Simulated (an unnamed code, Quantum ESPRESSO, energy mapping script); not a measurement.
# Spin model of CrCuO2 in the delafossite structure from collinear orders, part 2 of 2

Aim: the exchange couplings of CrCuO2 in the delafossite structure from the energies of a few collinear orders, and the ordering temperature that they give.

LDA with U = 3.15 eV on Cr d, ortho-atomic projectors; plane waves, U on orthogonalised atomic orbitals unless named otherwise, collinear spin, no spin–orbit coupling.

So far. Step 3 (Compensated +− start in cell A (8 atoms)): The run ends antiferromagnetic, 3.48 meV a magnetic atom above the parallel order of its cell. Step 4 (Order 3: parallel, cell B of 12 atoms): The run ends ferromagnetic. For each magnetic atom its energy differs from the parallel run of the first cell by -0.09 meV, an error that one common reference would have brought in.

### Step 5. Run 4 (uncompensated ++−; cell B, 12 atoms)

Level of this step: LDA with U = 3.15 eV on Cr d, ortho-atomic projectors, GBRV potentials (Quantum ESPRESSO).

Reversing part of the moments probes the couplings between the two sets.

pw.in reads:

```
&control
  calculation = 'scf'
  prefix = 'pw'
  outdir = './tmp/'
  pseudo_dir = './pseudo/'
  verbosity = 'low'
/
&system
  ibrav = 0
  nat = 12
  ntyp = 4
  ecutwfc = 45
  ecutrho = 360
  nbnd = 95
  occupations = 'smearing'
  smearing = 'fd'
  degauss = 0.00367493
  nspin = 2
  starting_magnetization(1) = 0.2143
  starting_magnetization(2) = -0.2143
/
&electrons
  conv_thr = 3.0e-08
  electron_maxstep = 120
  mixing_beta = 0.3
  mixing_mode = 'plain'
/
ATOMIC_SPECIES
  Cr1 51.9961 Cr.upf
  Cr2 51.9961 Cr.upf
  Cu 63.5460 Cu.upf
  O 15.9990 O.upf
CELL_PARAMETERS angstrom
  -2.96807136 0.00000000 0.00000000
  0.00000000 -3.42723360 -5.62551626
  1.48403568 -4.28404199 5.62551626
ATOMIC_POSITIONS crystal
  Cr1 0.66666667 0.83333333 0.33333333
  Cr1 0.00000000 0.50000000 0.00000000
  Cr2 0.33333333 0.16666667 0.66666667
  Cu 0.33333333 0.66666667 0.66666667
  Cu 0.66666667 0.33333333 0.33333333
  Cu 0.00000000 0.00000000 0.00000000
  O 0.40511837 0.48720407 0.81023675
  O 0.73845171 0.15387073 0.47690341
  O 0.07178504 0.82053740 0.14357008
  O 0.92821496 0.17946260 0.85642992
  O 0.26154829 0.84612927 0.52309659
  O 0.59488163 0.51279593 0.18976325
K_POINTS automatic
  7 4 7 0 0 0
HUBBARD {ortho-atomic}
U Cr1-3d 3.15
U Cr2-3d 3.15
```

Command:

```sh
> OMP_NUM_THREADS=1 mpirun -n 8 pw.x -nk 8 -in pw.in > pw.out
```

Log:

```text
Program PWSCF v.7.5 starts
[...]
unit-cell volume          =     868.8795 (a.u.)^3
     number of atoms/cell      =           12
[...]
number of electrons       =       135.00
     number of Kohn-Sham states=           95
     kinetic-energy cutoff     =      45.0000  Ry
     charge density cutoff     =     360.0000  Ry
     scf convergence threshold =      3.0E-08
[...]
Exchange-correlation= SLA  PZ   NOGX NOGC
[...]
total energy              =   -1930.80335553 Ry
     estimated scf accuracy    <       0.00000030 Ry
     total magnetization       =     3.00 Bohr mag/cell
     absolute magnetization    =     9.41 Bohr mag/cell
     iteration # 15     ecut=    45.00 Ry     beta= 0.30
[...]
total energy              =   -1930.80335554 Ry
     estimated scf accuracy    <       0.00000086 Ry
     total magnetization       =     3.00 Bohr mag/cell
     absolute magnetization    =     9.41 Bohr mag/cell
     iteration # 16     ecut=    45.00 Ry     beta= 0.30
```

Hardware: 8 MPI ranks of Arm Neoverse V2, shared host.

The run was stopped unfinished when the time set aside for it ran out, so what it printed is not taken as a result.

### Step 6. Parallel start in cell C (8 atoms)

The parallel order again, as the reference for this cell.

pw.in reads:

```
&control
  calculation = 'scf'
  prefix = 'pw'
  outdir = './tmp/'
  pseudo_dir = './pseudo/'
  verbosity = 'low'
/
&system
  ibrav = 0
  nat = 8
  ntyp = 3
  ecutwfc = 45
  ecutrho = 360
  nbnd = 67
  occupations = 'smearing'
  smearing = 'fd'
  degauss = 0.00367493
  nspin = 2
  starting_magnetization(1) = 0.2143
/
&electrons
  conv_thr = 2.0e-08
  electron_maxstep = 120
  mixing_beta = 0.3
  mixing_mode = 'plain'
/
ATOMIC_SPECIES
  Cr 51.9961 Cr.upf
  Cu 63.5460 Cu.upf
  O 15.9990 O.upf
CELL_PARAMETERS angstrom
  1.48403568 -2.57042520 0.00000000
  2.96807136 0.00000000 0.00000000
  1.48403568 -0.85680840 11.25103253
ATOMIC_POSITIONS crystal
  Cr 0.75000000 0.75000000 0.75000000
  Cr 0.25000000 0.25000000 0.25000000
  Cu 0.00000000 0.00000000 0.00000000
  Cu 0.50000000 0.50000000 0.50000000
  O 0.94616122 0.94616122 0.16151634
  O 0.44616122 0.44616122 0.66151634
  O 0.55383878 0.55383878 0.33848366
  O 0.05383878 0.05383878 0.83848366
K_POINTS automatic
  8 8 8 0 0 0
HUBBARD {ortho-atomic}
U Cr-3d 3.15
```

Log:

```text
[banner, memory and clock lines left out]
Program PWSCF v.7.5 starts
[...]
unit-cell volume          =     579.2530 (a.u.)^3
     number of atoms/cell      =            8
[...]
number of electrons       =        90.00
     number of Kohn-Sham states=           67
     kinetic-energy cutoff     =      45.0000  Ry
     charge density cutoff     =     360.0000  Ry
[...]
The total energy is F=E-TS. E is the sum of the following terms:
     one-electron contribution =    -827.45445788 Ry
     hartree contribution      =     458.80717556 Ry
     xc contribution           =    -149.83843506 Ry
     ewald contribution        =    -768.94045575 Ry
     Hubbard energy            =       0.22368675 Ry
     total magnetization       =     6.00 Bohr mag/cell
     absolute magnetization    =     6.33 Bohr mag/cell
     convergence has been achieved in  16 iterations
[key lines of the parts left out:]
!    total energy              =   -1287.20248639 Ry
the Fermi energy is    12.0792 ev
```

The run ends ferromagnetic. For each magnetic atom its energy differs from the parallel run of the first cell by -0.05 meV, an error that one common reference would have brought in.

### Step 7. Run 6 (compensated +−; cell C, 8 atoms)

This order reverses 0 of the 6 neighbours at 2.97 Å and 6 of the 6 neighbours at 5.88 Å, counted for an average magnetic atom.

Edit pw.in of step 6 so:

```diff
@@ -10,6 +10,6 @@
   nat = 8
-  ntyp = 3
+  ntyp = 4
   ecutwfc = 45
   ecutrho = 360
-  nbnd = 67
+  nbnd = 64
   occupations = 'smearing'
@@ -19,2 +19,3 @@
   starting_magnetization(1) = 0.2143
+  starting_magnetization(2) = -0.2143
 /
@@ -27,3 +28,4 @@
 ATOMIC_SPECIES
-  Cr 51.9961 Cr.upf
+  Cr1 51.9961 Cr.upf
+  Cr2 51.9961 Cr.upf
   Cu 63.5460 Cu.upf
@@ -35,4 +37,4 @@
 ATOMIC_POSITIONS crystal
-  Cr 0.75000000 0.75000000 0.75000000
-  Cr 0.25000000 0.25000000 0.25000000
+  Cr1 0.75000000 0.75000000 0.75000000
+  Cr2 0.25000000 0.25000000 0.25000000
   Cu 0.00000000 0.00000000 0.00000000
@@ -46,2 +48,3 @@
 HUBBARD {ortho-atomic}
-U Cr-3d 3.15
+U Cr1-3d 3.15
+U Cr2-3d 3.15
```

Log:

```text
[banner, memory and clock lines left out]
Program PWSCF v.7.5 starts
[...]
unit-cell volume          =     579.2530 (a.u.)^3
     number of atoms/cell      =            8
[...]
number of electrons       =        90.00
     number of Kohn-Sham states=           64
     kinetic-energy cutoff     =      45.0000  Ry
     charge density cutoff     =     360.0000  Ry
[...]
The total energy is F=E-TS. E is the sum of the following terms:
     one-electron contribution =    -827.44679669 Ry
     hartree contribution      =     458.79734156 Ry
     xc contribution           =    -149.83669807 Ry
     ewald contribution        =    -768.94045575 Ry
     Hubbard energy            =       0.22388536 Ry
     total magnetization       =    -0.00 Bohr mag/cell
     absolute magnetization    =     6.28 Bohr mag/cell
     convergence has been achieved in  15 iterations
[key lines of the parts left out:]
!    total energy              =   -1287.20272360 Ry
the Fermi energy is    12.1031 ev
```

The run ends antiferromagnetic, 1.61 meV a magnetic atom below the parallel order of its cell.

### Step 8. Order 7: parallel, cell D of 8 atoms

The parallel order again, as the reference for this cell.

This run holds the same structure in another cell (b 2.968 → 5.141 Å, c 11.381 → 5.881 Å, α 82.5 → 98.4°, β 82.5 → 104.6°, γ 60.0 → 90.0°).

pw.in reads:

```
&control
  calculation = 'scf'
  prefix = 'pw'
  outdir = './tmp/'
  pseudo_dir = './pseudo/'
  verbosity = 'low'
/
&system
  ibrav = 0
  nat = 8
  ntyp = 3
  ecutwfc = 45
  ecutrho = 360
  nbnd = 67
  occupations = 'smearing'
  smearing = 'fd'
  degauss = 0.00367493
  nspin = 2
  starting_magnetization(1) = 0.2143
/
&electrons
  conv_thr = 2.0e-08
  electron_maxstep = 120
  mixing_beta = 0.3
  mixing_mode = 'plain'
/
ATOMIC_SPECIES
  Cr 51.9961 Cr.upf
  Cu 63.5460 Cu.upf
  O 15.9990 O.upf
CELL_PARAMETERS angstrom
  -2.96807136 0.00000000 0.00000000
  0.00000000 5.14085039 0.00000000
  1.48403568 -0.85680840 -5.62551626
ATOMIC_POSITIONS crystal
  Cr 0.25000000 0.75000000 0.50000000
  Cr 0.75000000 0.25000000 0.50000000
  Cu 0.00000000 0.00000000 0.00000000
  Cu 0.50000000 0.50000000 0.00000000
  O 0.83848366 0.94616122 0.67696732
  O 0.33848366 0.44616122 0.67696732
  O 0.66151634 0.55383878 0.32303268
  O 0.16151634 0.05383878 0.32303268
K_POINTS automatic
  7 4 7 0 0 0
HUBBARD {ortho-atomic}
U Cr-3d 3.15
```

Log:

```text
[banner, memory and clock lines left out]
Program PWSCF v.7.5 starts
[...]
unit-cell volume          =     579.2530 (a.u.)^3
     number of atoms/cell      =            8
[...]
number of electrons       =        90.00
     number of Kohn-Sham states=           67
     kinetic-energy cutoff     =      45.0000  Ry
     charge density cutoff     =     360.0000  Ry
[...]
The total energy is F=E-TS. E is the sum of the following terms:
     one-electron contribution =    -827.45076950 Ry
     hartree contribution      =     458.80311983 Ry
     xc contribution           =    -149.83806251 Ry
     ewald contribution        =    -768.94045648 Ry
     Hubbard energy            =       0.22368123 Ry
     total magnetization       =     6.00 Bohr mag/cell
     absolute magnetization    =     6.33 Bohr mag/cell
     convergence has been achieved in  15 iterations
[key lines of the parts left out:]
!    total energy              =   -1287.20248744 Ry
the Fermi energy is    12.0730 ev
```

The run ends ferromagnetic. For each magnetic atom its energy differs from the parallel run of the first cell by -0.06 meV, an error that one common reference would have brought in.

### Step 9. Order 8: compensated +−, cell D of 8 atoms

This order reverses 4 of the 6 neighbours at 2.97 Å and 2 of the 6 neighbours at 5.88 Å, counted for an average magnetic atom.

Edit pw.in of step 8 so:

```diff
@@ -10,6 +10,6 @@
   nat = 8
-  ntyp = 3
+  ntyp = 4
   ecutwfc = 45
   ecutrho = 360
-  nbnd = 67
+  nbnd = 64
   occupations = 'smearing'
@@ -19,2 +19,3 @@
   starting_magnetization(1) = 0.2143
+  starting_magnetization(2) = -0.2143
 /
@@ -27,3 +28,4 @@
 ATOMIC_SPECIES
-  Cr 51.9961 Cr.upf
+  Cr1 51.9961 Cr.upf
+  Cr2 51.9961 Cr.upf
   Cu 63.5460 Cu.upf
@@ -35,4 +37,4 @@
 ATOMIC_POSITIONS crystal
-  Cr 0.25000000 0.75000000 0.50000000
-  Cr 0.75000000 0.25000000 0.50000000
+  Cr1 0.25000000 0.75000000 0.50000000
+  Cr2 0.75000000 0.25000000 0.50000000
   Cu 0.00000000 0.00000000 0.00000000
@@ -46,2 +48,3 @@
 HUBBARD {ortho-atomic}
-U Cr-3d 3.15
+U Cr1-3d 3.15
+U Cr2-3d 3.15
```

Log:

```text
[banner, memory and clock lines left out]
Program PWSCF v.7.5 starts
[...]
unit-cell volume          =     579.2530 (a.u.)^3
     number of atoms/cell      =            8
[...]
number of electrons       =        90.00
     number of Kohn-Sham states=           64
     kinetic-energy cutoff     =      45.0000  Ry
     charge density cutoff     =     360.0000  Ry
[...]
The total energy is F=E-TS. E is the sum of the following terms:
     one-electron contribution =    -827.40424872 Ry
     hartree contribution      =     458.74019594 Ry
     xc contribution           =    -149.82344028 Ry
     ewald contribution        =    -768.94045648 Ry
     Hubbard energy            =       0.22594516 Ry
     total magnetization       =     0.00 Bohr mag/cell
     absolute magnetization    =     6.23 Bohr mag/cell
     convergence has been achieved in  15 iterations
[key lines of the parts left out:]
!    total energy              =   -1287.20200437 Ry
the Fermi energy is    12.1145 ev
```

The run ends antiferromagnetic, 3.29 meV a magnetic atom above the parallel order of its cell.

### Step 10. Mapping onto a Heisenberg model

Each energy difference is a sum of couplings weighted by the pairs that the order reverses. A few near shells are fitted to the differences by least squares. Energies are those extrapolated to zero occupation width, not the free energies F.

Energies from the parallel order of the same cell:

```tsv
order	atoms	energy (meV a magnetic atom)	moments (μB)	moments kept as typed	opposed neighbours at 2.97, 5.88 Å
parallel in cell A	8	0.00	2.48	yes	0, 0
compensated +− in cell A	8	3.48	2.45	yes	4, 4
parallel in cell B	12	0.00	2.48	yes	0, 0
parallel in cell C	8	0.00	2.48	yes	0, 0
compensated +− in cell C	8	-1.61	2.48	yes	0, 6
parallel in cell D	8	0.00	2.48	yes	0, 0
compensated +− in cell D	8	3.29	2.45	yes	4, 2
```

Fitted to E = −Σ J e·e over ordered pairs of unit vectors (J > 0 favours parallel moments):

```tsv
pair	distance (Å)	neighbours	J (meV)
Cr–Cr	2.97	6	0.516
Cr–Cr	5.88	6	-0.125
```

These orders cannot tell some unfitted shells from fitted ones: the value at 2.97 Å holds J(2.97) + J(5.14) + 2 J(7.85) and the value at 5.88 Å holds J(5.88) + 2 J(7.23); other unfitted shells add to the values wholly or in part. No temperature is drawn.

Adding the shell at 6.59 Å gives 0.52, -0.089 and -0.046 meV, an exact solve that tests nothing.

The script's first fit took in one more shell; these couplings were computed anew from the same energies.

Limits of this fit: 1 of the orders did not finish or lost their signs.

### Step 11. Comparison

The two sets resolve different shells, so couplings and temperatures are not set side by side. The lowest order is compensated +− in cell C here and compensated +− in cell D in the first set.

### Step 12. Outcome

```json
{"lowest order tried": "compensated +− in cell C", "largest fitted value (a combination of shells), Cr–Cr at 2.97 Å": "0.516 meV"}
```

**Reading.** Of the orders tried, CrCuO2 in the delafossite structure prefers the order “compensated +− in cell C” under LDA+U (3.15 eV), QE, GBRV, with 0 of 6 neighbours at 2.97 Å and 6 of 6 neighbours at 5.88 Å opposed. Orders that were not tried, spirals among them, may lie lower. The largest fitted value is 0.52 meV, at 2.97 Å. It is a combination of shells that these orders cannot split, so neither its size nor its sign can be laid on that pair alone. The orders also reverse pairs at 5.14 and 6.59 Å, which are not fitted, so the fitted values hold their part too. No fitted order reverses the pairs at 5.94 Å, so their coupling is unknown and is set to zero in the model. With 3 differences for 2 couplings the fit misses by 0.35 meV at most, which is not small: farther shells, terms beyond the Heisenberg form or the mesh can cause that. Taking in the shell at 6.59 Å as well gives 0.52, -0.089 and -0.046 meV. The shorter fit, which has an equation to spare, is the one used. In the fitted orders moments change by up to 1.2 % against the parallel run of the same cell, so their size stays put. With a near shell that the orders cannot separate, no temperature is given. The cell was built from a prototype and relaxed; a distortion that needs a larger cell, or another structure that the compound may prefer, is not captured.

[Logs and program files are shortened in this print: banners, set-up blocks, solver, clock and traceback lines can be left out without a mark of their own.]

[Logs are printed without paths, hosts, clocks, repeated set-up lines and the standing remarks that a program may print on its own settings, such as how far it seeks lower states.]

[Hosts, paths, dates, database ids (printed as entryN), source tags and the programs' standing remarks are cut or masked in the printed files.]

[Where a cell is said to come from a database of computed structures, the database is the Materials Project.]
